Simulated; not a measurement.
```
Ca2La, from a guessed structure to a relaxed one
1.0
     6.15833    0.00000    0.00000
    -3.07917    5.33327    0.00000
     0.00000    0.00000    3.65146
La Ca
1 2
Direct
  0.00000 0.00000 0.00000
  0.66667 0.33333 0.50000
  0.33333 0.66667 0.50000
# method: DFT, PBE, plane-wave PAW, files of the set soft_1, scalar-relativistic, no spin, cell and ions relaxed at zero pressure; PAW set soft_1 (and 1 further level or step)
# program: unnamed code
# settings of one run: cutoff 420 eV, 6×6×7 k-mesh, Fermi-Dirac occupations, smearing width 0.05 eV, PAW set soft 1
# cost: 2 runs, 7.8 s in all on 4 threads of Arm Neoverse V2, shared host (the runs of this entry)
# notes: Bands cross the Fermi level, so it is a metal or semimetal at this level. The electron count is odd, which forces that without spin polarisation or a larger cell. Spin-orbit coupling is left out, which can matter for elements this heavy.
# space group, relaxed: P6/mmm
# conventional cell: a = 6.158, b = 6.158, c = 3.651 Å; α = 90.0°, β = 90.0°, γ = 120.0°
# volume per atom: 39.98 Å³ (guess 34.99)
```

[Logs are printed without paths, hosts, clocks, repeated set-up lines and the standing remarks that a program may print on its own settings, such as how far it seeks lower states.]

[Hosts, paths, dates, database ids (printed as entryN), source tags and the programs' standing remarks are cut or masked in the printed files.]
